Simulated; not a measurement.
# B2Pd (hypothetical, Fm-3m): phonons against volume, part 4 of 5

Wanted: mode Grüneisen parameters of B2Pd (hypothetical) and a free-energy fit over volumes. The crystal structure is hypothetical: it was made by swapping elements on a known structure type.

DFT PBE, scalar-relativistic, plane waves, PAW.

So far, highest frequency (cm⁻¹): step 6 (phonons, V/V0 1) 466.

### 8. Lattice dynamics at this volume, V/V0 1.015

Phonons at this volume give one point of F(V, T); meshes stay fixed along the series.

File input.yaml:

```yaml
crystal:
  lattice:
    - [0.0, 2.5353208192, 2.5353208192]
    - [2.5353208192, 0.0, 2.5353208192]
    - [2.5353208192, 2.5353208192, 0.0]
  atoms:
    - { symbol: B, position: [0.25, 0.25, 0.25] }
    - { symbol: B, position: [0.75, 0.75, 0.75] }
    - { symbol: Pd, position: [0.0, 0.0, 0.0] }
kpoints:
  mp_grid: { grid: [16, 16, 16] }
hamiltonian:
  xc: pbe
scf:
  occupations: { method: methfessel_paxton, width: 0.15 }
output:
  eigenvalues: true
phonons:
  method: dfpt
  qmesh: [4, 4, 4]
  temperatures: { t_max: 1000, t_step: 50 }
  qpath:
    path:
      - [[0.0, 0.0, 0.0], [0.5, 0.0, 0.5], [0.625, 0.25, 0.625]]
      - [[0.375, 0.375, 0.75], [0.0, 0.0, 0.0], [0.5, 0.5, 0.5], [0.5, 0.25, 0.75], [0.5, 0.0, 0.5]]
    npoints: 10
```

Run with:

```sh
$ dft run input.yaml --threads 4 --pin off --max-ram 8192MiB --backend cpu --events-out ev --progress --plain --runs-dir out
```

Numbers of over 12 decimals in the logs are rounded to 6 here.

Output:

```text
[...]
Crystal: 3 atoms, lattice volume = 32.593 Å³
Basis set: ecut = 420 eV, 609 PW (Γ), exchange–correlation on 48×48×48 points (8 copies of the dense FFT grid, shifted against one another)
Bands: 16, of which v1, the nominal top of the filled ones, is band 12 counted from 1 (11 counted from 0)
Symmetry: 48 space group operations
k-points: 145 of 4096
[...]
k-point 144: bands = [... 8 lower, 9.3031, 10.2572, 10.2572, 10.6894, 12.6595, 18.3830, 18.3830, 20.0450]
[...]
ASR residual: 1.110e-5 → 0.000e0 eV/Å²; symmetrization residual: 1.456e-6 eV/Å²
  ASR residual per site (eV/Å²): 1.63e-6 1.63e-6 1.11e-5
  Γ frequencies (cm⁻¹): 0.00 0.00 0.00 179.24 179.24 179.24 350.72 350.72 350.72
--- Phonons (arbitrary-q DFPT): 8 irreducible q on the 4×4×4 mesh ---
[...]
interpolated dispersion: 62 rows × 9 modes
[...]
[key lines of the parts left out:]
SCF converged after 9 iterations
Free energy (F): -7282.226803 eV
Fermi energy:    13.632228 eV
```

It took 6.6 min on 4 threads of Arm Neoverse V2, shared host; peak memory 4.4 GiB.

No LO-TO term. The phonon branches at the labelled points (cm⁻¹):

| point | branch 1 | branch 2 | branch 3 | branch 4 | branch 5 | branch 6 | branch 7 | branch 8 | branch 9 |
| --- | --- | --- | --- | --- | --- | --- | --- | --- | --- |
| Γ | 0 | 0 | 0 | 179 | 179 | 179 | 351 | 351 | 351 |
| halfway | -192 | -192 | 106 | 240 | 276 | 276 | 293 | 390 | 390 |
| X | -198 | -198 | 157 | 246 | 286 | 286 | 373 | 431 | 431 |
| halfway | -231 | -192 | 147 | 269 | 286 | 291 | 353 | 427 | 437 |
| U | -249 | -178 | 117 | 285 | 288 | 320 | 327 | 416 | 438 |
| jump to K | -249 | -178 | 117 | 285 | 288 | 320 | 327 | 416 | 438 |
| halfway | -170 | -142 | -114 | 265 | 271 | 273 | 325 | 388 | 390 |
| Γ | 0 | 0 | 0 | 179 | 179 | 179 | 351 | 351 | 351 |
| halfway | -185 | -128 | -128 | 238 | 238 | 252 | 352 | 352 | 385 |
| L | -119 | -119 | -117 | 302 | 327 | 327 | 355 | 355 | 417 |
| halfway | -234 | -92 | -82 | 288 | 294 | 306 | 364 | 378 | 429 |
| W | -285 | 65 | 65 | 288 | 315 | 327 | 366 | 366 | 453 |
| halfway | -258 | -160 | 139 | 281 | 290 | 301 | 343 | 418 | 443 |
| X | -198 | -198 | 157 | 246 | 286 | 286 | 373 | 431 | 431 |

The phonon branches as a text plot (rows in cm⁻¹):

```
    438 |           *********                        ************
    407 |       ****     *** ***             ********       **
    376 |   ****    ***     ********      ***      *********   **
    345 |****     **   *** * **  ******************        ****
    314 |    **  *       ********              ***************
    284 |      ******************             ***  **************
    253 |   ******  ***         ****       ***                 **
    222 |  *      **             ****    ***
    191 |**  **                   ** ******
    161 | ***       ****            *                         ***
    130 |       ****    ***                                 **
     99 |    ***                                           *
     68 |   *              *                             **
     38 | **
      7 |*                            **
    -24 |                   *        *                  *  *
    -55 |                         ***   *              **
    -85 | *                  **  *   *  **           ***
   -116 |  *                    *   *    *************      *
   -147 |   *               *********     *    *   *         *
   -178 |    ***       ***** ** ****       ****     *         *
   -208 |       *******     *                        *         **
   -239 |              *****                          **      *
   -270 |                                               ******
         Γ           X  U|K            Γ         L        W     X
```

The lowest solved frequency is -285 cm⁻¹, so the cell is unstable here and gives no valid free energy. The highest zone-centre mode (no LO–TO term) moved by -3.9 % for a volume change of +1.5 %.

### 9. A cell at another volume, V/V0 0.985

Symmetry fixes every atom, so a single point at the scaled cell gives the energy and pressure of this member.

The cell differs from the one that the last finished run ended in (a 3.585 → 3.550 Å, b 3.585 → 3.550 Å, c 3.585 → 3.550 Å).

input.yaml, the sections that differ from step 8:

```yaml
crystal:
  lattice:
    - [0.0, 2.5100920727, 2.5100920727]
    - [2.5100920727, 0.0, 2.5100920727]
    - [2.5100920727, 2.5100920727, 0.0]
  atoms:
    - { symbol: B, position: [0.25, 0.25, 0.25] }
    - { symbol: B, position: [0.75, 0.75, 0.75] }
    - { symbol: Pd, position: [0.0, 0.0, 0.0] }
output:
  forces: true
  stress: true
  eigenvalues: true
# kpoints, hamiltonian, scf: as in step 8
# phonons: removed
```

Output:

```text
[...]
Crystal: 3 atoms, lattice volume = 31.630 Å³
Basis set: ecut = 420 eV, 609 PW (Γ), exchange–correlation on 48×48×48 points (8 copies of the dense FFT grid, shifted against one another)
Bands: 16, of which v1, the nominal top of the filled ones, is band 12 counted from 1 (11 counted from 0)
Symmetry: 48 space group operations
[...]
k-points: 145 of 4096
[...]
--- Band table (eV; the first three rows and the last of 145) ---
  k-point 0: bands = [... 8 lower, 10.0728, 10.0728, 14.8977, 18.7456, 18.7456, 18.7456, 19.2539, 19.2539]
  k-point 1: bands = [... 8 lower, 10.0547, 10.0547, 14.9898, 18.2831, 18.5808, 18.5808, 19.2239, 19.2494]
  k-point 2: bands = [... 8 lower, 10.0100, 10.0100, 15.2047, 17.2520, 18.1185, 18.1185, 19.1411, 19.2691]
  k-point 144: bands = [... 8 lower, 9.7422, 10.7379, 10.7379, 11.1863, 13.2139, 19.1183, 19.1183, 20.7328]
[key lines of the parts left out:]
SCF converged after 6 iterations
Free energy (F): -7282.226519 eV
Fermi energy:    14.200913 eV
P = ⅓ Tr σ = 3.2182 GPa (32.182 kbar)
```

Run time: 0.9 s. Hardware: 4 threads; peak memory 0.35 GiB.

The run ends at a pressure of 3.22 GPa.

### 10. Phonons, V/V0 0.985

The same q-mesh and k-mesh are kept at every volume, so that much of their error can cancel in the differences.

input.yaml, the sections that differ from step 9:

```yaml
output:
  eigenvalues: true
phonons:
  method: dfpt
  qmesh: [4, 4, 4]
  temperatures: { t_max: 1000, t_step: 50 }
  qpath:
    path:
      - [[0.0, 0.0, 0.0], [0.5, 0.0, 0.5], [0.625, 0.25, 0.625]]
      - [[0.375, 0.375, 0.75], [0.0, 0.0, 0.0], [0.5, 0.5, 0.5], [0.5, 0.25, 0.75], [0.5, 0.0, 0.5]]
    npoints: 10
# crystal, kpoints, hamiltonian, scf: as in step 9
```

Output:

```text
[...]
Crystal: 3 atoms, lattice volume = 31.630 Å³
Basis set: ecut = 420 eV, 609 PW (Γ), exchange–correlation on 48×48×48 points (8 copies of the dense FFT grid, shifted against one another)
Bands: 16, of which v1, the nominal top of the filled ones, is band 12 counted from 1 (11 counted from 0)
Symmetry: 48 space group operations
k-points: 145 of 4096
[...]
k-point 144: bands = [... 8 lower, 9.7420, 10.7377, 10.7377, 11.1862, 13.2137, 19.1182, 19.1182, 20.7328]
[...]
ASR residual: 4.834e-5 → 0.000e0 eV/Å²; symmetrization residual: 1.540e-6 eV/Å²
  ASR residual per site (eV/Å²): 1.05e-7 1.05e-7 4.83e-5
  Γ frequencies (cm⁻¹): 0.00 0.00 0.00 222.54 222.54 222.54 379.65 379.65 379.65
--- Phonons (arbitrary-q DFPT): 8 irreducible q on the 4×4×4 mesh ---
[...]
interpolated dispersion: 62 rows × 9 modes
[...]
[key lines of the parts left out:]
SCF converged after 9 iterations
Free energy (F): -7282.226519 eV
Fermi energy:    14.200817 eV
```

Run time: 6.5 min. Hardware: 4 threads; peak memory 4.6 GiB; 25 min of CPU time.

No LO-TO term. Phonon branches along the path, in cm⁻¹:

| point | branch 1 | branch 2 | branch 3 | branch 4 | branch 5 | branch 6 | branch 7 | branch 8 | branch 9 |
| --- | --- | --- | --- | --- | --- | --- | --- | --- | --- |
| Γ | 0 | 0 | 0 | 222 | 222 | 222 | 380 | 380 | 380 |
| halfway | -194 | -194 | 114 | 272 | 309 | 309 | 324 | 417 | 417 |
| X | -203 | -203 | 168 | 277 | 322 | 322 | 397 | 459 | 459 |
| halfway | -235 | -197 | 157 | 299 | 322 | 327 | 378 | 454 | 464 |
| U | -254 | -184 | 123 | 317 | 323 | 352 | 352 | 443 | 465 |
| jump to K | -254 | -184 | 123 | 317 | 323 | 352 | 352 | 443 | 465 |
| halfway | -172 | -138 | -119 | 298 | 302 | 305 | 356 | 416 | 417 |
| Γ | 0 | 0 | 0 | 222 | 222 | 222 | 380 | 380 | 380 |
| halfway | -181 | -129 | -129 | 272 | 272 | 283 | 381 | 381 | 412 |
| L | -126 | -126 | -125 | 332 | 359 | 359 | 384 | 384 | 446 |
| halfway | -239 | -96 | -87 | 321 | 327 | 335 | 392 | 407 | 456 |
| W | -291 | 63 | 63 | 322 | 346 | 350 | 397 | 397 | 479 |
| halfway | -263 | -166 | 148 | 312 | 325 | 336 | 367 | 446 | 470 |
| X | -203 | -203 | 168 | 277 | 322 | 322 | 397 | 459 | 459 |

The phonon branches as a text plot (rows in cm⁻¹):

```
    463 |         ***********                       *************
    431 |      ***       ********            *******        **
    399 |  ****     ***     ***  ****    *******************   **
    367 |****     **   *****    *************   ***         ***
    335 |    *** ***************               ******************
    303 |    *****     ****  *****           **              **
    271 |   *  * ******          ****     ***                  **
    238 |*** **                   **********
    206 | ***                       **
    174 |           ***                                        **
    142 |       ****   ***                                  ***
    110 |    ***          *                                *
     78 |   *              *                              *
     46 |  *                                             *
     14 |**                           **
    -18 |                            *                  *
    -50 |                   *       **  *              **  *
    -83 | *                      *** *   *            **
   -115 |  *                 ** *   *    ****  *******      *
   -147 |   *                ********     *  **** **         *
   -179 |    ***        ******* ****       ****     *         *
   -211 |       ********    *                        *         **
   -243 |              *****                          **      *
   -275 |                                               ******
         Γ           X  U|K            Γ         L        W     X
```

The lowest solved frequency is -291 cm⁻¹, so the cell is unstable here and gives no valid free energy. The highest zone-centre mode (no LO–TO term) moved by +4.0 % for a volume change of -1.5 %.

### 11. Single point at a scaled cell, V/V0 1.03

Symmetry fixes every atom, so a single point at the scaled cell gives the energy and pressure of this member.

The cell differs from the one that the last finished run ended in (a 3.550 → 3.603 Å, b 3.550 → 3.603 Å, c 3.550 → 3.603 Å).

input.yaml, the sections that differ from step 10:

```yaml
crystal:
  lattice:
    - [0.0, 2.547749061, 2.547749061]
    - [2.547749061, 0.0, 2.547749061]
    - [2.547749061, 2.547749061, 0.0]
  atoms:
    - { symbol: B, position: [0.25, 0.25, 0.25] }
    - { symbol: B, position: [0.75, 0.75, 0.75] }
    - { symbol: Pd, position: [0.0, 0.0, 0.0] }
output:
  forces: true
  stress: true
  eigenvalues: true
  write_density: true
  write_potential: true
  elf: true
  volumetric_format: npy
# kpoints, hamiltonian, scf: as in step 10
# phonons: removed
```

Output:

```text
[...]
Crystal: 3 atoms, lattice volume = 33.075 Å³
Basis set: ecut = 420 eV, 645 PW (Γ), exchange–correlation on 50×50×50 points (8 copies of the dense FFT grid, shifted against one another)
Bands: 16, of which v1, the nominal top of the filled ones, is band 12 counted from 1 (11 counted from 0)
Symmetry: 48 space group operations
[...]
k-points: 145 of 4096
[...]
--- Band table (eV; the first three rows and the last of 145) ---
  k-point 0: bands = [... 8 lower, 9.4229, 9.4229, 13.8157, 17.7975, 17.7975, 17.7975, 18.1750, 18.1750]
  k-point 1: bands = [... 8 lower, 9.4064, 9.4064, 13.9068, 17.2884, 17.6074, 17.6074, 18.2057, 18.2057]
  k-point 2: bands = [... 8 lower, 9.3654, 9.3654, 14.1211, 16.2831, 17.1393, 17.1393, 18.1872, 18.2527]
  k-point 144: bands = [... 8 lower, 9.0934, 10.0277, 10.0277, 10.4522, 12.3949, 18.0310, 18.0310, 19.7147]
[key lines of the parts left out:]
SCF converged after 6 iterations
Free energy (F): -7282.213771 eV
Fermi energy:    13.359971 eV
P = ⅓ Tr σ = -5.6716 GPa (-56.716 kbar)
```

The job ended after 1.2 s (4 threads; peak memory 0.36 GiB; 4.2 s of CPU time).

The run ends at a pressure of -5.67 GPa.

### 12. Phonons, V/V0 1.03

Phonons at this volume give one point of F(V, T); meshes stay fixed along the series.

input.yaml, the sections that differ from step 11:

```yaml
output:
  eigenvalues: true
phonons:
  method: dfpt
  qmesh: [4, 4, 4]
  temperatures: { t_max: 1000, t_step: 50 }
  qpath:
    path:
      - [[0.0, 0.0, 0.0], [0.5, 0.0, 0.5], [0.625, 0.25, 0.625]]
      - [[0.375, 0.375, 0.75], [0.0, 0.0, 0.0], [0.5, 0.5, 0.5], [0.5, 0.25, 0.75], [0.5, 0.0, 0.5]]
    npoints: 10
# crystal, kpoints, hamiltonian, scf: as in step 11
```

Output:

```text
[...]
Crystal: 3 atoms, lattice volume = 33.075 Å³
Basis set: ecut = 420 eV, 645 PW (Γ), exchange–correlation on 50×50×50 points (8 copies of the dense FFT grid, shifted against one another)
Bands: 16, of which v1, the nominal top of the filled ones, is band 12 counted from 1 (11 counted from 0)
Symmetry: 48 space group operations
k-points: 145 of 4096
[...]
k-point 144: bands = [... 8 lower, 9.0932, 10.0276, 10.0276, 10.4521, 12.3948, 18.0309, 18.0309, 19.7146]
[...]
ASR residual: 5.429e-6 → 0.000e0 eV/Å²; symmetrization residual: 1.566e-6 eV/Å²
  ASR residual per site (eV/Å²): 7.78e-7 7.78e-7 5.43e-6
  Γ frequencies (cm⁻¹): 0.00 0.00 0.00 151.75 151.75 151.75 336.45 336.45 336.45
--- Phonons (arbitrary-q DFPT): 8 irreducible q on the 4×4×4 mesh ---
[...]
interpolated dispersion: 62 rows × 9 modes
[...]
[key lines of the parts left out:]
SCF converged after 9 iterations
Free energy (F): -7282.213771 eV
Fermi energy:    13.359879 eV
```

The job ended after 7.7 min (4 threads; peak memory 4.5 GiB).

The lowest solved frequency is -283 cm⁻¹, so the cell is unstable here and gives no valid free energy. The highest zone-centre mode (no LO–TO term) moved by -7.8 % for a volume change of +3.0 %.

### 13. Single point at a scaled cell, V/V0 0.97

Symmetry fixes every atom, so a single point at the scaled cell gives the energy and pressure of this member.

The cell differs from the one that the last finished run ended in (a 3.603 → 3.532 Å, b 3.603 → 3.532 Å, c 3.603 → 3.532 Å).

input.yaml, the sections that differ from step 12:

```yaml
crystal:
  lattice:
    - [0.0, 2.4972852577, 2.4972852577]
    - [2.4972852577, 0.0, 2.4972852577]
    - [2.4972852577, 2.4972852577, 0.0]
  atoms:
    - { symbol: B, position: [0.25, 0.25, 0.25] }
    - { symbol: B, position: [0.75, 0.75, 0.75] }
    - { symbol: Pd, position: [0.0, 0.0, 0.0] }
output:
  forces: true
  stress: true
  eigenvalues: true
# kpoints, hamiltonian, scf: as in step 12
# phonons: removed
```

Output:

```text
[...]
Crystal: 3 atoms, lattice volume = 31.148 Å³
Basis set: ecut = 420 eV, 609 PW (Γ), exchange–correlation on 48×48×48 points (8 copies of the dense FFT grid, shifted against one another)
Bands: 16, of which v1, the nominal top of the filled ones, is band 12 counted from 1 (11 counted from 0)
Symmetry: 48 space group operations
[...]
k-points: 145 of 4096
[...]
--- Band table (eV; the first three rows and the last of 145) ---
  k-point 0: bands = [... 8 lower, 10.3022, 10.3022, 15.2789, 19.0782, 19.0782, 19.0782, 19.6354, 19.6354]
  k-point 1: bands = [... 8 lower, 10.2835, 10.2835, 15.3714, 18.6330, 18.9218, 18.9218, 19.5742, 19.6191]
  k-point 2: bands = [... 8 lower, 10.2376, 10.2376, 15.5866, 17.5946, 18.4636, 18.4636, 19.4752, 19.6276]
  k-point 144: bands = [... 8 lower, 9.9716, 10.9892, 10.9892, 11.4462, 13.5041, 19.5020, 19.5020, 21.0904]
[key lines of the parts left out:]
SCF converged after 6 iterations
Free energy (F): -7282.211680 eV
Fermi energy:    14.498064 eV
P = ⅓ Tr σ = 6.7080 GPa (67.080 kbar)
```

The job ended after 0.88 s (4 threads; peak memory 0.35 GiB; 3 s of CPU time).

The run ends at a pressure of 6.71 GPa.

(Part 4 of 5 ends here.)

[Logs are printed without paths, hosts, clocks, repeated set-up lines and the standing remarks that a program may print on its own settings, such as how far it seeks lower states.]

[Hosts, paths, dates, database ids (printed as entryN), source tags and the programs' standing remarks are cut or masked in the printed files.]

[A step with changed settings may run another functional than the one named; its input shows which.]

[Of the runs on displaced cells, only some may be shown.]
